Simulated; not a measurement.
# Se on Cu(100), ontop start, 2x2 cell: photoemission fingerprints, part 2 of 2

Wanted: core-level shifts and unfolded surface bands for Se on Cu(100), ontop start, 2x2 cell.

DFT, PBE, plane-wave PAW, scalar-relativistic; PAW set soft_1.

So far, work function, upper face (eV): step 2 (the clean face) 4.45; step 3 (relaxation) 5.32.

### Step 4. Layer-resolved bands, DOS and potential (continued)

This run's widths, added to any smearing of the DOS itself: Gaussian 0.45 eV, Lorentzian 0.1 eV. The intensity by binding energy, zero at the Fermi level; values in % of the maximum within 13 eV:

```csv
binding energy (eV),21.2 eV,60 eV,900 eV,1486.7 eV,8047.8 eV
-1.0,0.831,0.413,0.435,0.462,0.435
-0.5,2.00,0.714,0.770,0.856,1.13
0.0,18.7,3.46,4.08,5.15,11.8
0.5,48.8,8.95,9.86,12.1,23.5
1.0,63.8,19.8,20.6,22.9,27.3
1.5,85.4,73.6,76.1,77.1,40.1
2.0,98.1,98.8,98.1,98.0,43.9
2.5,98.6,88.7,89.0,89.2,42.1
3.0,99.6,74.6,80.8,81.9,42.0
3.5,89.1,60.1,62.0,62.9,34.3
4.0,59.0,39.6,47.3,48.9,34.2
4.5,35.3,20.5,26.2,28.2,34.3
5.0,14.4,7.67,10.6,12.4,28.5
5.5,6.04,2.92,4.24,5.73,22.8
6.0,3.36,1.64,2.51,3.78,19.4
6.5,1.66,0.882,1.48,2.41,14.5
7.0,1.12,0.622,1.12,1.97,13.2
7.5,0.803,0.474,0.910,1.69,12.2
8.0,0.434,0.278,0.551,1.02,7.44
8.5,0.305,0.208,0.423,0.795,5.91
9.0,0.196,0.143,0.224,0.367,2.27
9.5,0.137,0.108,0.121,0.148,0.429
10.0,0.115,0.100,0.105,0.128,0.345
10.5,0.0996,0.102,0.102,0.130,0.408
11.0,0.0871,0.122,0.114,0.160,0.634
11.5,-,0.220,0.186,0.302,1.54
12.0,-,2.41,1.85,3.44,20.8
12.5,-,11.0,8.33,15.7,95.8
13.0,-,1.25,0.962,1.78,10.7
13.5,-,0.163,0.135,0.224,1.17
14.0,-,0.0849,0.0750,0.113,0.503
```

Maxima picked by a test of local sharpness, so broad peaks and shoulders can be missing; peaks within 0.45 eV of a curve's cut are left out. Valence peaks, by row:

```csv
photon energy (eV),binding energy (eV),height (% of the maximum within 13 eV),main shell,its share (%)
21.2,2.85,100,Cu 3d,66.8
21.2,1.85,98.94,Cu 3d,81.11
60,12.45,11.44,Se 4s,94.74
60,1.9,100,Cu 3d,99.33
900,12.45,8.701,Se 4s,94.24
900,1.85,100,Cu 3d,98.37
1487,12.45,16.39,Se 4s,95.85
1487,1.85,100,Cu 3d,97.08
8048,12.45,100,Se 4s,97.46
8048,4.2,35.59,Cu 4s,48.67
8048,2.8,42.92,Cu 3d,64.26
8048,1.8,45.17,Cu 3d,72.22
```

The planar mean, electrostatic potential oscillates, so the rows of the table below give means over windows of 1.78 Å about each position, cut where the curve ends. Its maxima inside the range that stand out by 2 % of the span (Å: eV): 8.3: -1.94, 10.3: -1.84, 12.0: -1.80, 13.8: -2.02, 23.1: 5.34. Its minima: 7.5: -16.4, 9.3: -16.7, 11.1: -16.5, 13.0: -16.6, 14.8: -16.5.

From the Fermi level. The planar mean, electrostatic potential by z; means over each step:

```csv
z (Å),"planar mean, electrostatic potential (eV)"
0.89,4.62
2.67,4.54
4.45,4.51
6.23,1.07
8.01,-9.31
9.79,-9.51
11.57,-9.50
13.35,-9.61
15.13,-8.24
16.91,2.71
18.69,5.24
20.47,5.34
22.25,5.34
24.03,5.11
```

Shapes are the site's partial DOS without matrix elements, which overweights lines from ligand s bands. Table of intensity by emission energy less the core level's binding energy, zero at the Fermi level; read off at these points; values in % of the unpolarised maximum:

```csv
emission energy less the core level's binding energy (eV),Se K-beta valence,"Se K-beta valence, E along x","Se K-beta valence, E along y","Se K-beta valence, E along z",Se L3-N1,Cu L-alpha
-14.00,2.20,2.01,1.85,2.73,14.4,0.237
-13.50,2.51,2.20,2.02,3.28,30.5,0.266
-13.00,2.86,2.42,2.22,3.93,66.9,0.317
-12.50,3.19,2.67,2.44,4.44,99.3,0.377
-12.00,3.43,2.96,2.70,4.62,76.0,0.391
-11.50,3.66,3.31,3.01,4.64,36.2,0.404
-11.00,3.96,3.72,3.37,4.77,16.7,0.446
-10.50,4.39,4.22,3.80,5.14,9.19,0.505
-10.00,4.98,4.83,4.32,5.77,5.89,0.581
-9.50,5.75,5.58,4.97,6.69,4.25,0.678
-9.00,6.77,6.54,5.78,7.96,3.45,0.805
-8.50,8.11,7.78,6.82,9.72,3.14,0.978
-8.00,9.92,9.42,8.18,12.1,3.15,1.23
-7.50,12.4,11.6,10.0,15.4,3.35,1.60
-7.00,15.8,14.7,12.5,20.0,3.48,2.18
-6.50,20.6,19.1,16.1,26.4,3.67,3.17
-6.00,27.4,25.4,21.3,35.3,4.13,5.04
-5.50,36.8,34.5,28.9,47.0,4.59,9.04
-5.00,49.4,47.2,39.5,61.3,4.93,17.9
-4.50,64.3,63.7,53.0,76.2,5.07,33.7
-4.00,79.5,82.7,67.3,88.5,4.74,52.5
-3.50,91.5,99.5,79.4,95.5,4.14,69.9
-3.22,95.6,106,84.6,96.6,3.74,79.5
-3.00,97.4,108,88.0,96.2,3.41,86.4
-2.82,98.1,109,90.5,95.1,3.14,91.3
-2.50,98.3,108,94.8,92.1,2.68,97.4
-2.00,98.4,106,103,86.4,2.05,98.4
-1.50,99.8,106,112,81.0,1.48,75.5
-1.32,100.0,106,115,79.0,1.32,61.6
-1.00,98.4,104,116,74.6,1.09,38.1
-0.50,88.4,92.2,107,64.7,0.864,16.7
0.00,70.2,72.0,86.0,51.3,0.677,8.32
0.50,50.7,51.4,62.0,37.6,0.498,4.55
1.00,35.4,35.8,42.9,26.8,0.381,2.87
```

Shapes are the site's partial DOS without matrix elements, which overweights lines from ligand s bands. Emission peaks, by row:

```csv
line,energy (eV),height (%)
Se K-beta valence,-1.35,100
"Se K-beta valence, E along x",-2.8,108.6
"Se K-beta valence, E along y",-1.05,116.4
"Se K-beta valence, E along z",-3.2,96.65
Se L3-N1,-12.45,100
Cu L-alpha,-2.2,100
```

Table of broadened DOS, unweighted empty DOS by E, zero at the Fermi level; read off at these points:

```csv
E (eV),"broadened DOS, unweighted empty DOS (states/eV/cell)"
-0.93,6.4e-5
-0.82,4.8e-4
-0.62,0.0140
-0.53,0.0560
-0.42,0.183
-0.23,1.10
-0.12,2.06
-0.03,3.23
0.17,5.17
0.28,5.56
0.38,5.66
0.57,5.82
0.68,6.08
0.78,6.37
0.97,6.69
1.07,6.67
1.18,6.58
1.38,6.38
1.48,6.30
1.57,6.22
1.68,6.11
1.88,5.77
1.98,5.58
2.08,5.46
2.27,5.60
2.38,5.80
2.48,5.93
2.67,5.72
2.77,5.44
2.88,5.19
3.08,5.12
3.17,5.33
3.27,5.62
3.48,6.16
3.58,6.32
3.67,6.42
3.88,6.45
3.98,6.43
```

The spectra weight each projected shell by its atomic cross section (Dirac–Hartree–Slater) and angular factor, for linear light with the analyser at 30° from the polarisation. Broadening, on top of any smearing of the DOS itself: a Gaussian of 0.45 eV and a Lorentzian of 0.1 eV plus 0 times the binding energy (full widths), Fermi edge at 77 K. Each atom is damped by exp[−depth/(λ cos θ)], θ = 75° from the normal, λ from the universal curve. Curves are cut 10 eV under the photon energy, above any shell that the free atom's threshold puts out of reach, or at the lower edge of the window: 11.2 eV at 21.2 eV, 14.4 eV at 60 eV, 14.4 eV at 900 eV, 14.4 eV at 1486.7 eV and 14.4 eV at 8047.8 eV. A star in tables and legends marks shells that hold the states left over by the projection (1.4 % of the filled ones), a stand-in for orbitals that the files don't project on. Dipole terms alone, which is rough above 3 keV; no background, satellites or final-state effects.

How the area divides among the shells (%):

```csv
shell,21.2 eV,60 eV,900 eV,1486.7 eV,8047.8 eV
Se 4s,0.0,3.0,2.2,4.0,24.0
Se 4p,42.9,1.7,3.5,5.4,9.6
Cu 4s,0.5,0.5,2.0,4.3,37.9
Cu 3d,56.5,94.8,92.2,86.2,28.2
```

Cross sections used, in Mb an electron:

```csv
shell,21.2 eV,60 eV,900 eV,1486.7 eV,8047.8 eV
Se 4s,-,0.091,0.0026,0.0011,3.3e-5
Se 4p,2.0,0.044,0.0020,6.9e-4,7.5e-6
Cu 4s,0.027,0.028,7.1e-4,2.8e-4,7.6e-6
Cu 3d,0.80,1.0,0.0044,8.0e-4,1.0e-6
```

Regions along c: top from 13.9 to 20.6 Å, middle from 10.7 to 13.9 Å, bottom from 3.5 to 10.7 Å.

The largest force component on a free atom is 0.026 eV/Å, so the atoms are at rest for these settings too. At the Fermi level the DOS is 8.00 states/eV a cell.

### Step 5. Z+1 stand-in on atom 2

System of this step: ZnCu19Se. The cell holds 21 atoms: 1 Se, 1 Zn and 19 Cu. Its edges and angles: a = 5.134 Å, b = 5.134 Å, c = 24.610 Å, α = 90.0°, β = 90.0°, γ = 90.0°. It derives from Cu. Regions: ad, 1 atom (1 Se); L1, 4 atoms (1 Zn and 3 Cu); L2, 4 atoms (4 Cu); L3, 4 atoms (4 Cu); rest, 8 atoms (8 Cu). Vacuum lies along c.

An atom with a screened core hole acts much like the next element, so total energies with that element on different sites give core-level shifts.

The input, input.yaml:

```yaml
crystal:
  lattice:
    - [5.1335952314, 0.0, 0.0]
    - [0.0, 5.1335952314, 0.0]
    - [0.0, 0.0, 24.61]
  atoms:
    - { symbol: Se, position: [0.2476642228, 0.0, 0.6734932638] }
    - { symbol: Zn, position: [-0.0124004261, 0.0, 0.5984119262] }
    - { symbol: Cu, position: [0.5091801323, 0.0, 0.598531463] }
    - { symbol: Cu, position: [0.001606603, 0.5, 0.5997339011] }
    - { symbol: Cu, position: [0.4992309131, 0.5, 0.5994966522] }
    - { symbol: Cu, position: [0.2494668265, 0.2515507629, 0.5257285913] }
    - { symbol: Cu, position: [0.7495054825, 0.2514045823, 0.5263440681] }
    - { symbol: Cu, position: [0.2494668265, 0.7484492371, 0.5257285913] }
    - { symbol: Cu, position: [0.7495054825, 0.7485954177, 0.5263440681] }
    - { symbol: Cu, position: [0.0, 0.0, 0.452255181] }
    - { symbol: Cu, position: [0.5, 0.0, 0.452255181] }
    - { symbol: Cu, position: [0.0, 0.5, 0.452255181] }
    - { symbol: Cu, position: [0.5, 0.5, 0.452255181] }
    - { symbol: Cu, position: [0.25, 0.25, 0.378504673] }
    - { symbol: Cu, position: [0.75, 0.25, 0.378504673] }
    - { symbol: Cu, position: [0.25, 0.75, 0.378504673] }
    - { symbol: Cu, position: [0.75, 0.75, 0.378504673] }
    - { symbol: Cu, position: [0.0, 0.0, 0.304754165] }
    - { symbol: Cu, position: [0.5, 0.0, 0.304754165] }
    - { symbol: Cu, position: [0.0, 0.5, 0.304754165] }
    - { symbol: Cu, position: [0.5, 0.5, 0.304754165] }
kpoints:
  mp_grid: { grid: [8, 8, 1] }
scf:
  occupations: { method: fermi_dirac, width: 0.05 }
  n_extra_bands: 18
hamiltonian:
  xc: pbe
  pseudopotentials: { kind: paw, paw: { folder: soft_1 } }
output:
  forces: true
  write_potential: true
  volumetric_format: []
efield:
  axis: 3
  dipole_correction: true
```

Started as:

```console
> dft run input.yaml --threads 8 --pin off --max-ram 40960MiB --backend cuda --events-out ev --progress --plain --runs-dir out
```

Elapsed: 5.7 s, on 1 × NVIDIA GB200 with 8 threads of Arm Neoverse V2, shared host; peak memory 1.8 GiB.

Numbers from this step:

```
free energy             : -134663.0885 eV
energy at zero smearing : -134663.0589 eV
smearing term TS        : 0.05939 eV
Fermi energy            : 3.312 eV
```

### Step 6. Z+1 stand-in on atom 5

System of this step: ZnCu19Se. The cell holds 21 atoms: 1 Se, 19 Cu and 1 Zn. Its edges and angles: a = 5.134 Å, b = 5.134 Å, c = 24.610 Å, α = 90.0°, β = 90.0°, γ = 90.0°. It derives from Cu. Regions: ad, 1 atom (1 Se); L1, 4 atoms (3 Cu and 1 Zn); L2, 4 atoms (4 Cu); L3, 4 atoms (4 Cu); rest, 8 atoms (8 Cu). Vacuum lies along c.

The same swap on atom 5.

Edit input.yaml of step 5 so:

```diff
@@ -7,6 +7,6 @@
     - { symbol: Se, position: [0.2476642228, 0.0, 0.6734932638] }
-    - { symbol: Zn, position: [-0.0124004261, 0.0, 0.5984119262] }
+    - { symbol: Cu, position: [-0.0124004261, 0.0, 0.5984119262] }
     - { symbol: Cu, position: [0.5091801323, 0.0, 0.598531463] }
     - { symbol: Cu, position: [0.001606603, 0.5, 0.5997339011] }
-    - { symbol: Cu, position: [0.4992309131, 0.5, 0.5994966522] }
+    - { symbol: Zn, position: [0.4992309131, 0.5, 0.5994966522] }
     - { symbol: Cu, position: [0.2494668265, 0.2515507629, 0.5257285913] }
```

Elapsed: 6.7 s, on 1 × NVIDIA GB200 with 8 threads; peak memory 1.7 GiB.

Numbers from this step:

```yaml
free_energy: -134663.2026 eV
energy_at_zero_smearing: -134663.1737 eV
smearing_term_ts: 0.05776 eV
fermi_energy: 3.304 eV
```

### Step 7. Shifts from the Z+1 runs

An atom with a screened core hole acts like the next element, so the difference of two such total energies is the shift between the two sites; positive is more bound. Shifts count from the last listed atom of each element.

```csv
atom,region,replaced by,shell meant,free energy (eV),shift (eV)
Cu2,layer 1,Zn,2p,-134663.089,+0.11
Cu5,layer 1,Zn,2p,-134663.203,+0.00
```

The stand-in's nearest image is 5.1 Å away. The method gives no absolute levels and the same shift for every shell of an atom.

### Step 8. Summary of results

| Quantity | Value |
| --- | --- |
| work function | 5.34 eV (other face 4.54 eV) |
| change from the clean face | +0.89 eV |
| Cu 3d centre of the filled part above −10 eV, from the plotted curve, layer 1 | -2.55 eV |
| Cu 3d centre of the filled part above −10 eV, from the plotted curve, layer 3 | -2.81 eV |
| Cu core shifts among the listed atoms, from the last listed one | +0.00 to +0.11 eV |

What this shows: The Fermi level of Se on Cu(100), ontop start, 2x2 cell lies 5.34 eV (other face 4.54 eV) below the vacuum, a change of +0.89 eV from the clean face. The sign fits the charge transfer: Se is more electronegative than the metal and draws charge outwards, a dipole that raises the barrier. Only the strongest levels a point were stored, too few to count surface states. The group slid 1.3 Å sideways from its starting site. After relaxation Se1 stands 1.83 Å above the top layer, bonded to 2 Cu atoms at 2.28 Å. The bare lower face differs from the lower face of the clean 1×1 slab by 0.07 eV, a measure of the error from mesh and slab. Core shifts by the Z+1 route: Cu +0.00 to +0.11 eV. At 21.2 eV the valence spectrum has its highest listed peaks within 10.8 eV at 1.9 eV (Cu 3d) and 2.9 eV (Cu 3d). At 1486.7 eV the valence spectrum has its highest listed peak within 13 eV at 1.9 eV (Cu 3d). The shell named is the one with most of the intensity, cross sections included, not always the one with most states there. In the main run, from 1486.7 eV towards hard X-rays the Cu 4s share grows by 34 points, as its cross section falls more slowly with photon energy than those of the shells it gains on. The slab's own atoms span 7.3 Å, so bulk bands appear as a few quantum-well levels, and states of the two faces can mix.

[Logs are printed without paths, hosts, clocks, repeated set-up lines and the standing remarks that a program may print on its own settings, such as how far it seeks lower states.]

[Hosts, paths, dates, database ids (printed as entryN), source tags and the programs' standing remarks are cut or masked in the printed files.]

[Maps of the electrostatic potential energy from the program leave out the sawtooth potential of an applied field or a dipole correction, so their vacuum need not be flat; work functions include it.]
